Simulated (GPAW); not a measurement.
Computed results, one entry a study.

```xyz
3
Lattice="3.122 0.000 0.000 -1.561 2.704 0.000 0.000 0.000 14.500" Properties=species:S:1:pos:R:3 subject="Quasiparticle gap of WS2 (2H monolayer) in GPAW" method="DFT, LDA, plane waves, PAW (and 1 further level or step)" program="GPAW 26.7.0" settings_of_one_run="cutoff 550 eV, GPAW PAW setups 1.2.1 data release, 9×9×1 k-mesh" cost="5 runs, 3.7 min in all on 16 MPI ranks of Arm Neoverse V1, shared host (the runs of this entry)" notes="Values taken over the cell’s volume include its vacuum. The start is a generated structure, not a measured one. Limits: no spin-orbit coupling. The calculation has static nuclei and no excitons; a measured gap holds zero-point and thermal motion, which mostly lowers it. A miss this large is more than these effects usually give: the weak screening of a free sheet binds excitons tightly, and optical edges lie far under the quasiparticle gap. With atoms this heavy the missing spin-orbit coupling can matter too. Bands and cutoff are finite, so the gap is not at the basis limit. The miss can reach some tenths of an eV and take either sign; the mesh is an error of its own." lda_gap="2.00 eV, direct" g0w0_gap_on_the_mesh="3.05 eV" gw_settings="12×12×1 mesh, 129 bands, screening to 60 eV, full frequency, Hilbert transform" known_limits="not at the basis limit; no spin-orbit coupling"
W     0.000    1.803    7.250
S     1.561    0.901    8.809
S     1.561    0.901    5.691
```

[Paths, hosts, dates, memory and timing lines, banners, echoed tables and standing remarks are left out of the program output.]

[Logs are printed without paths, hosts, clocks, repeated set-up lines and the standing remarks that a program may print on its own settings, such as how far it seeks lower states.]

[Runs of the session that timed out or met a known fault of the program may be left out.]

[Hosts, paths, dates, database ids (printed as entryN), source tags and the programs' standing remarks are cut or masked in the printed files.]
